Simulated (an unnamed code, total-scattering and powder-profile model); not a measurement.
## One structure, several PDFs: NiSn5

Space group P-62m (no. 189), a = 5.5875 Å, c = 5.1072 Å.

| site | atom | x | y | z |
| --- | --- | --- | --- | --- |
| 2d | Sn | 1/3 | 2/3 | 1/2 |
| 3f | Sn | 0 | 0.6884 | 0 |
| 1b | Ni | 0 | 0 | 1/2 |

The structure is made up (other elements in a known structure type) and was relaxed with DFT (PBEsol) in that symmetry; it need not be stable.

Simulated PDF in the usual small-box form: Gaussian pair peaks weighted by bi bj/⟨b⟩² (atomic numbers for X-rays), the baseline −4πρ₀r, resolution damping and a Fourier cut at Qmax. Base settings: neutron weights, Uiso Sn 0.0085, Ni 0.0092 Å², Qmax 40 Å⁻¹, Qdamp 0.02 Å⁻¹, Qbroad 0.017 Å⁻¹, δ₂ 2 Å², r up to 10.0 Å.

Maxima of clear prominence from the shortest distance on (24 at most), r in Å (G in Å⁻²): 3.19 (8.3), 4.52 (1.0), 5.57 (6.2), 6.05 (2.4), 7.16 (0.4), 7.59 (1.6), 8.52 (4.9), 9.11 (-1.2).

Change: Uiso to Sn 0.017, Ni 0.0184.

Maxima: 3.19 (6.1), 4.52 (0.2), 5.58 (4.0), 7.63 (1.0), 8.48 (3.3). Against the base, the maximum nearest 3.19 Å goes from 8.3 to 6.1 Å⁻² (shells may merge or split there), the r.m.s. of G beyond 7.0 Å goes from 2.22 to 1.79 and the largest change of G is -2.2 Å⁻², at 3.2 Å. Widths go as √(Ui + Uj), so peaks sink and close shells merge.

Change: Uiso to Sn 0.034, Ni 0.0368.

Maxima: 3.18 (4.2), 4.53 (-0.4), 5.62 (2.7), 8.43 (2.0). Against the base, the maximum nearest 3.19 Å goes from 8.3 to 4.2 Å⁻² (shells may merge or split there), the r.m.s. of G beyond 7.0 Å goes from 2.22 to 1.37 and the largest change of G is -4.1 Å⁻², at 3.2 Å. Widths go as √(Ui + Uj), so peaks sink and close shells merge.

Measured cost of a run of the study that this comes from (unnamed code, cell relaxation, PBEsol, spin-polarised, NiSn5, 6 atoms, k-mesh 6×6×5, cutoff 420 eV): 73 s on 4 threads of Arm Neoverse V1, shared host.

[A formula made up here can match a known compound.]
